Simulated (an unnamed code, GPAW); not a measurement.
# 1T-SbSeI bilayer, like faces together in an electric field, part 2 of 2

How does 1T-SbSeI bilayer, like faces together screen a perpendicular field?

GPAW 26.7.0 and the unnamed code; unnamed-code plane waves; layer without images along its normal, relaxation of atoms and in-plane cell, with D3(BJ) dispersion (the session's first sound run).

So far. Step 2 (Relaxation): The relaxation lowered the energy of the cell by 0.870 eV.

### 3. Plane waves, PBE

With the geometry fixed, the planar mean of the potential gives the vacuum level on each side.

This step: GPAW, PAW setups; slab in vacuum (GPAW 26.7.0).

The cell differs from the one that the last finished run ended in (c 41.998 → 23.938 Å).

run.py reads:

```python
import json
import numpy as np
from ase import Atoms
from gpaw import GPAW, PW

slab = Atoms(
    ['I', 'Sb', 'Se', 'I', 'Sb', 'Se'],
    positions=[
        [2.05266, 1.18510, 7.00000],
        [0.00000, -0.00000, 9.11495],
        [-0.00000, 2.37021, 10.60603],
        [0.00000, 0.00000, 16.93807],
        [-0.00000, 2.37021, 14.82588],
        [2.05266, 1.18510, 13.33468]],
    cell=[[4.10532, -0.0, 0.0], [-2.05266, 3.55531, 0.0], [0.0, 0.0, 23.9381]],
    pbc=[True, True, False])

slab.calc = GPAW(mode=PW(400), xc='PBE', kpts={'size': (9, 9, 1), 'gamma': True},
                 occupations={'name': 'fermi-dirac', 'width': 0.05}, nbands='140%',
                 convergence={'density': 1e-05}, maxiter=200,
                 poissonsolver={'dipolelayer': 'xy'},
                 symmetry={'tolerance': 1e-3}, txt='slab.txt')
result = {}
energy = slab.get_potential_energy()
fermi = slab.calc.get_fermi_level()
v = slab.calc.get_electrostatic_potential().mean((0, 1)) - fermi
n = slab.calc.get_pseudo_density().mean((0, 1))
L = slab.cell[2, 2]
z = np.arange(len(v)) * L / len(v)
low, high = slab.positions[:, 2].min(), slab.positions[:, 2].max()
below, above = np.interp([low - 4.8, high + 4.8], z, v)
slopes = [np.interp(x, z, np.gradient(v, z)) for x in (low - 4.8, high + 4.8)]
eps = np.array([[slab.calc.get_eigenvalues(k, s) for k in range(len(slab.calc.get_ibz_k_points()))]
                for s in range(slab.calc.get_number_of_spins())]) - fermi
top, bottom = eps[eps < 0].max(), eps[eps > 0].min()
dipole = slab.get_dipole_moment()[2]
print(f'energy {energy:.4f} eV, Fermi level {fermi:.4f} eV, dipole {dipole:.5f} e A')
print(f'potential 4.8 A off the faces, from the Fermi level: lower {below:.4f} eV, upper {above:.4f} eV')
print(f'slope of the potential there: lower {slopes[0]:.5f}, upper {slopes[1]:.5f} eV/A')
print(f'nearest levels on the mesh: {top:.4f} and {bottom:.4f} eV')
print('magnetic moment', round(slab.get_magnetic_moment(), 3))
result.update(energy=energy, fermi=fermi, dipole=dipole, below=below, above=above, slopes=slopes, edges=[top, bottom],
              z=z.tolist(), v=v.tolist(), n=n.tolist(), positions=slab.positions.tolist(),
              forces=slab.get_forces(apply_constraint=False).tolist(), moments=slab.get_magnetic_moments().tolist())
json.dump(result, open('result.json', 'w'))
```

Launch:

```sh
$ OMP_NUM_THREADS=1 OPENBLAS_NUM_THREADS=1 python run.py
```

Output:

```text
energy -20.2893 eV, Fermi level 0.8708 eV, dipole 0.00118 e A
potential 4.8 A off the faces, from the Fermi level: lower 4.6898 eV, upper 4.6803 eV
slope of the potential there: lower -0.00017, upper 0.00017 eV/A
nearest levels on the mesh: -0.4513 and 0.4680 eV
magnetic moment 0.0
```

This step gave:

```
dipole along the normal                    : 0.001178 e·Å
levels nearest the Fermi level on the mesh : -0.4513, 0.4680 eV from the Fermi level
upper work function                        : 4.680 eV
lower work function                        : 4.690 eV
upper ionisation energy                    : 5.132 eV
```

The electrostatic potential energy of an electron (without an applied field's), less the Fermi level, planar mean oscillates, so the rows of the table below give means over windows of 1.98 Å about each position, cut where the curve ends. Its maxima inside the range that stand out by 2 % of the span (Å: eV): 8.0: -0.768, 9.9: -5.34, 12.0: 3.46, 14.0: -5.33, 15.9: -0.793. Its minima: 7.1: -14.9, 9.1: -14.5, 10.6: -12.9, 13.4: -12.9, 14.9: -14.5, 16.9: -14.9.

Electrostatic potential energy of an electron (without an applied field's), less the Fermi level, planar mean against z; means over each step:

```csv
z (Å),"electrostatic potential energy of an electron (without an applied field's), less the Fermi level, planar mean (eV)"
0.99,4.69
2.97,4.69
4.95,4.30
6.93,-6.66
8.91,-7.66
10.89,-4.76
12.87,-3.93
14.85,-8.10
16.83,-6.90
18.81,4.02
20.79,4.68
22.77,4.68
```

The pseudo valence density, planar mean by z:

```csv
z (Å),"pseudo valence density, planar mean (e/Å³)"
0.00,0
0.64,0
1.28,0
1.92,0
2.56,5.0e-6
3.21,3.2e-5
3.85,2.2e-4
4.49,0.00147
5.13,0.0101
5.77,0.0654
6.41,0.253
7.05,0.133
7.69,0.263
8.34,0.217
8.98,0.977
9.62,0.432
10.26,0.316
10.90,0.248
11.54,0.112
12.18,0.0748
12.82,0.242
13.47,0.204
14.11,0.339
14.75,1.06
15.39,0.313
16.03,0.216
16.67,0.222
17.31,0.251
17.95,0.115
18.59,0.0191
19.24,0.00280
19.88,4.1e-4
20.52,6.1e-5
21.16,9.1e-6
21.80,1.6e-6
22.44,0
23.08,0
23.72,0
```

Force by atom:

```csv
atom,x (eV/Å),y (eV/Å),z (eV/Å),size
I1,0.000,0.000,-0.108,0.108
Sb2,0.000,0.000,-0.050,0.050
Se3,0.000,0.000,-0.031,0.031
I4,0.000,0.000,0.109,0.109
Sb5,0.000,0.000,0.044,0.044
Se6,0.000,0.000,0.037,0.037
```

The layer is gapped, so the Fermi level lies somewhere inside the gap, set by smearing and numerics, and these work functions are no property of the material; the band edges below the vacuum level are. The potential is flat to 1.7e-4 eV/Å where it is read, so the vacuum is wide enough. The geometry is the other program's minimum (found with a dispersion term); here the largest force on a free atom is 0.11 eV/Å.

### 4. In a field

A uniform field along the normal polarises the slab; the atoms stay fixed, so this is the electronic response alone.

Edit run.py of step 3 so:

```diff
@@ -4,2 +4,3 @@
 from gpaw import GPAW, PW
+from gpaw.external import ConstantElectricField
 
@@ -21,2 +22,3 @@
                  poissonsolver={'dipolelayer': 'xy'},
+                 external=ConstantElectricField(-0.2, [0, 0, 1]),
                  symmetry={'tolerance': 1e-3}, txt='slab.txt')
```

Output:

```text
energy -20.3079 eV, Fermi level 0.8584 eV, dipole -0.18672 e A
potential 4.8 A off the faces, from the Fermi level: lower 3.5415 eV, upper 5.8564 eV
slope of the potential there: lower -0.00013, upper 0.00022 eV/A
nearest levels on the mesh: -0.4441 and 0.4429 eV
magnetic moment 0.0
```

This step gave:

```yaml
dipole_along_the_normal: -0.1867 e·Å
levels_nearest_the_fermi_level_on_the_mesh: -0.4441, 0.4429 eV from the Fermi level
potential_below_the_slab_the_applied_field_s_own_ramp_left_out: 3.542 eV from the Fermi level
potential_above_the_slab_the_applied_field_s_own_ramp_left_out: 5.856 eV from the Fermi level
```

The electrostatic potential energy of an electron (without an applied field's), less the Fermi level, planar mean oscillates, so the rows of the table below give means over windows of 2.03 Å about each position, cut where the curve ends. Its maxima inside the range that stand out by 2 % of the span (Å: eV): 8.0: -1.48, 9.9: -5.68, 12.0: 3.47, 14.0: -4.97, 15.9: -0.0564, 23.4: 5.86. Its minima: 7.1: -15.8, 9.1: -15.0, 10.6: -13.1, 13.4: -12.7, 14.9: -14.0, 16.9: -14.0.

Electrostatic potential energy of an electron (without an applied field's), less the Fermi level, planar mean against z; means over each step:

z (Å), electrostatic potential energy of an electron (without an applied field's), less the Fermi level, planar mean (eV) and a bar from the least value:
```
     1.01        3.6 #########################
     3.04        3.5 #########################
     5.08        3.0 ########################
     7.11       -7.6 ##
     9.14       -8.6 
    11.17       -3.5 ###########
    13.20       -5.1 #######
    15.23       -6.6 ####
    17.26       -4.9 ########
    19.29        5.7 ##############################
    21.32        5.9 ##############################
    23.35        5.8 ##############################
```

Force by atom:

```csv
atom,x (eV/Å),y (eV/Å),z (eV/Å),size
I1,0.000,0.000,-0.077,0.077
Sb2,0.000,0.000,-0.093,0.093
Se3,0.000,0.000,-0.021,0.021
I4,0.000,0.000,0.143,0.143
Sb5,0.000,0.000,0.000,0.000
Se6,0.000,0.000,0.048,0.048
```

The dipole is now -0.187 e Å, against 0.0012 in the run without a field.

### 5. In a field

Edit run.py of step 4 so:

```diff
@@ -22,3 +22,3 @@
                  poissonsolver={'dipolelayer': 'xy'},
-                 external=ConstantElectricField(-0.2, [0, 0, 1]),
+                 external=ConstantElectricField(-0.1, [0, 0, 1]),
                  symmetry={'tolerance': 1e-3}, txt='slab.txt')
```

Output:

```text
energy -20.2939 eV, Fermi level 0.8690 eV, dipole -0.09300 e A
potential 4.8 A off the faces, from the Fermi level: lower 4.1108 eV, upper 5.2637 eV
slope of the potential there: lower -0.00015, upper 0.00019 eV/A
nearest levels on the mesh: -0.4518 and 0.4640 eV
magnetic moment 0.0
```

Numbers from this step:

* dipole along the normal: -0.09300 e·Å
* levels nearest the Fermi level on the mesh: -0.4518, 0.4640 eV from the Fermi level
* potential below the slab, the applied field's own ramp left out: 4.111 eV from the Fermi level
* potential above the slab, the applied field's own ramp left out: 5.264 eV from the Fermi level

The electrostatic potential energy of an electron (without an applied field's), less the Fermi level, planar mean oscillates, so the rows of the table below give means over windows of 1.98 Å about each position, cut where the curve ends. Its maxima inside the range that stand out by 2 % of the span (Å: eV): 8.0: -1.13, 9.9: -5.51, 12.0: 3.46, 14.0: -5.16, 15.9: -0.428. Its minima: 7.1: -15.3, 9.1: -14.7, 10.6: -13.0, 13.4: -12.8, 14.9: -14.2, 16.9: -14.4.

The electrostatic potential energy of an electron (without an applied field's), less the Fermi level, planar mean by z; means over each step:

z (Å), electrostatic potential energy of an electron (without an applied field's), less the Fermi level, planar mean (eV) and a bar from the least value:
```
     0.99        4.2 ############################
     2.97        4.1 ###########################
     4.95        3.7 ###########################
     6.93       -7.1 ##
     8.91       -7.9 
    10.89       -4.8 #######
    12.87       -3.9 #########
    14.85       -7.8 
    16.83       -6.4 ###
    18.81        4.6 ############################
    20.79        5.3 ##############################
    22.77        5.2 ##############################
```

Force by atom:

```csv
atom,x (eV/Å),y (eV/Å),z (eV/Å),size
I1,0.000,0.000,-0.092,0.092
Sb2,0.000,0.000,-0.070,0.070
Se3,0.000,0.000,-0.026,0.026
I4,0.000,0.000,0.126,0.126
Sb5,0.000,0.000,0.022,0.022
Se6,0.000,0.000,0.044,0.044
```

The dipole is now -0.0930 e Å, against 0.0012 in the run without a field.

### 6. In a field

Edit run.py of step 5 so:

```diff
@@ -22,3 +22,3 @@
                  poissonsolver={'dipolelayer': 'xy'},
-                 external=ConstantElectricField(-0.1, [0, 0, 1]),
+                 external=ConstantElectricField(-0.05, [0, 0, 1]),
                  symmetry={'tolerance': 1e-3}, txt='slab.txt')
```

Output:

```text
energy -20.2904 eV, Fermi level 0.8712 eV, dipole -0.04613 e A
potential 4.8 A off the faces, from the Fermi level: lower 4.3988 eV, upper 4.9707 eV
slope of the potential there: lower -0.00016, upper 0.00018 eV/A
nearest levels on the mesh: -0.4528 and 0.4742 eV
magnetic moment 0.0
```

The electrostatic potential energy of an electron (without an applied field's), less the Fermi level, planar mean oscillates, so the rows of the table below give means over windows of 1.98 Å about each position, cut where the curve ends. Its maxima inside the range that stand out by 2 % of the span (Å: eV): 8.0: -0.950, 9.9: -5.43, 12.0: 3.46, 14.0: -5.25, 15.9: -0.612. Its minima: 7.1: -15.1, 9.1: -14.6, 10.6: -13.0, 13.4: -12.8, 14.9: -14.4, 16.9: -14.7.

Table of electrostatic potential energy of an electron (without an applied field's), less the Fermi level, planar mean by z; means over each step:

```csv
z (Å),"electrostatic potential energy of an electron (without an applied field's), less the Fermi level, planar mean (eV)"
0.99,4.43
2.97,4.40
4.95,4.01
6.93,-6.89
8.91,-7.80
10.89,-4.80
12.87,-3.89
14.85,-7.97
16.83,-6.68
18.81,4.30
20.79,4.97
22.77,4.96
```

### 7. In a field

Edit run.py of step 6 so:

```diff
@@ -22,3 +22,3 @@
                  poissonsolver={'dipolelayer': 'xy'},
-                 external=ConstantElectricField(-0.05, [0, 0, 1]),
+                 external=ConstantElectricField(0.05, [0, 0, 1]),
                  symmetry={'tolerance': 1e-3}, txt='slab.txt')
```

Output:

```text
energy -20.2905 eV, Fermi level 0.8681 eV, dipole 0.04765 e A
potential 4.8 A off the faces, from the Fermi level: lower 4.9832 eV, upper 4.3924 eV
slope of the potential there: lower -0.00018, upper 0.00016 eV/A
nearest levels on the mesh: -0.4475 and 0.4553 eV
magnetic moment 0.0
```

The electrostatic potential energy of an electron (without an applied field's), less the Fermi level, planar mean oscillates, so the rows of the table below give means over windows of 1.98 Å about each position, cut where the curve ends. Its maxima inside the range that stand out by 2 % of the span (Å: eV): 8.0: -0.584, 9.9: -5.25, 12.0: 3.46, 14.0: -5.42, 15.9: -0.971. Its minima: 7.1: -14.6, 9.1: -14.3, 10.6: -12.8, 13.4: -12.9, 14.9: -14.6, 16.9: -15.1.

Electrostatic potential energy of an electron (without an applied field's), less the Fermi level, planar mean against z; means over each step:

```csv
z (Å),"electrostatic potential energy of an electron (without an applied field's), less the Fermi level, planar mean (eV)"
0.99,4.96
2.97,4.98
4.95,4.58
6.93,-6.42
8.91,-7.52
10.89,-4.71
12.87,-3.96
14.85,-8.22
16.83,-7.12
18.81,3.73
20.79,4.39
22.77,4.40
```

### 8. In a field

Edit run.py of step 7 so:

```diff
@@ -22,3 +22,3 @@
                  poissonsolver={'dipolelayer': 'xy'},
-                 external=ConstantElectricField(0.05, [0, 0, 1]),
+                 external=ConstantElectricField(0.1, [0, 0, 1]),
                  symmetry={'tolerance': 1e-3}, txt='slab.txt')
```

Output:

```text
energy -20.2941 eV, Fermi level 0.8633 eV, dipole 0.09451 e A
potential 4.8 A off the faces, from the Fermi level: lower 5.2787 eV, upper 4.1070 eV
slope of the potential there: lower -0.00019, upper 0.00015 eV/A
nearest levels on the mesh: -0.4418 and 0.4433 eV
magnetic moment 0.0
```

The electrostatic potential energy of an electron (without an applied field's), less the Fermi level, planar mean oscillates, so the rows of the table below give means over windows of 1.98 Å about each position, cut where the curve ends. Its maxima inside the range that stand out by 2 % of the span (Å: eV): 1.0: 5.28, 8.0: -0.399, 9.9: -5.16, 12.0: 3.47, 14.0: -5.50, 15.9: -1.15. Its minima: 7.1: -14.4, 9.1: -14.2, 10.6: -12.8, 13.4: -13.0, 14.9: -14.7, 16.9: -15.3.

The electrostatic potential energy of an electron (without an applied field's), less the Fermi level, planar mean by z; means over each step:

```csv
z (Å),"electrostatic potential energy of an electron (without an applied field's), less the Fermi level, planar mean (eV)"
0.99,5.22
2.97,5.28
4.95,4.88
6.93,-6.18
8.91,-7.37
10.89,-4.67
12.87,-3.99
14.85,-8.35
16.83,-7.34
18.81,3.45
20.79,4.11
22.77,4.12
```

The dipole is now 0.0945 e Å, against 0.0012 in the run without a field.

### 9. Field on

Edit run.py of step 8 so:

```diff
@@ -22,3 +22,3 @@
                  poissonsolver={'dipolelayer': 'xy'},
-                 external=ConstantElectricField(0.1, [0, 0, 1]),
+                 external=ConstantElectricField(0.2, [0, 0, 1]),
                  symmetry={'tolerance': 1e-3}, txt='slab.txt')
```

Output:

```text
energy -20.3082 eV, Fermi level 0.8502 eV, dipole 0.18824 e A
potential 4.8 A off the faces, from the Fermi level: lower 5.8739 eV, upper 3.5402 eV
slope of the potential there: lower -0.00022, upper 0.00013 eV/A
nearest levels on the mesh: -0.4269 and 0.4222 eV
magnetic moment 0.0
```

The dipole is now 0.188 e Å, against 0.0012 in the run without a field.

### 10. Field on

Edit run.py of step 9 so:

```diff
@@ -22,3 +22,3 @@
                  poissonsolver={'dipolelayer': 'xy'},
-                 external=ConstantElectricField(0.2, [0, 0, 1]),
+                 external=ConstantElectricField(0.3, [0, 0, 1]),
                  symmetry={'tolerance': 1e-3}, txt='slab.txt')
```

Output:

```text
energy -20.3317 eV, Fermi level 0.8345 eV, dipole 0.28203 e A
potential 4.8 A off the faces, from the Fermi level: lower 6.4728 eV, upper 2.9764 eV
slope of the potential there: lower -0.00026, upper 0.00012 eV/A
nearest levels on the mesh: -0.4101 and 0.4027 eV
magnetic moment 0.0
```

Table of electrostatic potential energy of an electron (without an applied field's), less the Fermi level, planar mean by z:

```csv
z (Å),"electrostatic potential energy of an electron (without an applied field's), less the Fermi level, planar mean (eV)"
0.0,4.72
0.5,6.47
1.0,6.47
1.5,6.47
2.0,6.47
2.5,6.47
3.0,6.47
3.5,6.47
4.0,6.46
4.5,6.43
5.0,6.31
5.5,5.80
6.0,3.63
6.5,-4.10
7.0,-13.4
7.5,-5.18
8.0,0.317
8.5,-3.66
9.0,-13.0
9.5,-9.17
10.0,-5.05
10.5,-12.0
11.0,-5.07
11.5,2.10
12.0,3.47
12.5,1.46
13.0,-6.98
13.5,-12.0
14.0,-5.83
14.5,-11.6
15.0,-13.8
15.5,-4.63
16.0,-2.07
16.5,-9.06
17.0,-16.1
17.5,-5.77
18.0,0.788
18.5,2.50
19.0,2.87
19.5,2.95
20.0,2.97
20.5,2.98
21.0,2.98
21.5,2.98
22.0,2.98
22.5,2.98
23.0,2.98
23.5,2.98
```

The dipole is now 0.282 e Å, against 0.0012 in the run without a field.

### 11. The series

The members are put on one axis.

This step: induced dipole against applied field (GPAW 26.7.0).

Table of dipole along the normal by field:

```csv
field (V/Å),dipole along the normal (e·Å)
-0.200,-0.187
-0.100,-0.0930
-0.050,-0.0461
0.000,0.00118
0.050,0.0477
0.100,0.0945
0.200,0.188
0.300,0.282
```

### 12. A changed run

One more run, with changed settings.

This step: GPAW, PAW setups; slab in vacuum (GPAW 26.7.0).

Edit run.py of step 10 so:

```diff
@@ -4,3 +4,2 @@
 from gpaw import GPAW, PW
-from gpaw.external import ConstantElectricField
 
@@ -19,6 +18,5 @@
 slab.calc = GPAW(mode=PW(400), xc='PBE', kpts={'size': (9, 9, 1), 'gamma': True},
-                 occupations={'name': 'fermi-dirac', 'width': 0.05}, nbands='140%',
-                 convergence={'density': 1e-05}, maxiter=200,
+                 occupations={'name': 'fermi-dirac', 'width': 0.05}, nbands='100%',
+                 convergence={'density': 1e-05}, maxiter=50,
                  poissonsolver={'dipolelayer': 'xy'},
-                 external=ConstantElectricField(0.3, [0, 0, 1]),
                  symmetry={'tolerance': 1e-3}, txt='slab.txt')
```

Output:

```text
ValueError: zero-size array to reduction operation minimum which has no identity
```

The run ended with an error.

The program's message: “ValueError: zero-size array to reduction operation minimum which has no identity”

The change that led to it: nbands = "100 % of the filled bands".

### 13. What came out

* work function, upper and lower face (Fermi level placed in the gap by the smearing): 4.680 and 4.690 eV
* ionisation energy from the upper face (highest filled level on the mesh): 5.13 eV
* electron affinity from the upper face (lowest empty Kohn-Sham level on the mesh): 4.21 eV
* dipole along the normal: 0.0012 e Å, near the numerical noise
* induced dipole per field: 0.937 e Å per V/Å
* out-of-plane polarisability per area, α/(ε0 A): 11.6 Å

What this shows: The field induces 0.937 e Å per V/Å, a polarisable thickness α/(ε0 A) of 11.6 Å beside 9.94 Å between the outermost nuclei. A perfect conductor would give the distance between its two image planes; a dielectric of thickness t gives t(1 - 1/ε). The levels nearest the Fermi level on the mesh lie 0.919 eV apart, so the slab is gapped there: the smearing puts the Fermi level inside the gap, and from either face the ionisation energy is the work function plus 0.45 eV. Both are Kohn-Sham levels on the mesh, and semilocal gaps are too small, so the affinity tends to come out too large and the ionisation energy too small. The induced dipole is linear in the field over this range. The layers' spacing was relaxed with a D3(BJ) dispersion term, which the later single points do not need. With elements this heavy, spin-orbit coupling can move band edges by tenths of an eV. The small printed dipole stands for a step of -15 meV from the lower to the upper face, and the probes find -9.5 meV; values this small are near the numerical noise of both. The layer's cell and atoms come from the relaxation; spin-orbit coupling and temperature are left out.

[Logs are printed without paths, hosts, clocks, repeated set-up lines and the standing remarks that a program may print on its own settings, such as how far it seeks lower states.]

[Hosts, paths, dates, database ids (printed as entryN), source tags and the programs' standing remarks are cut or masked in the printed files.]
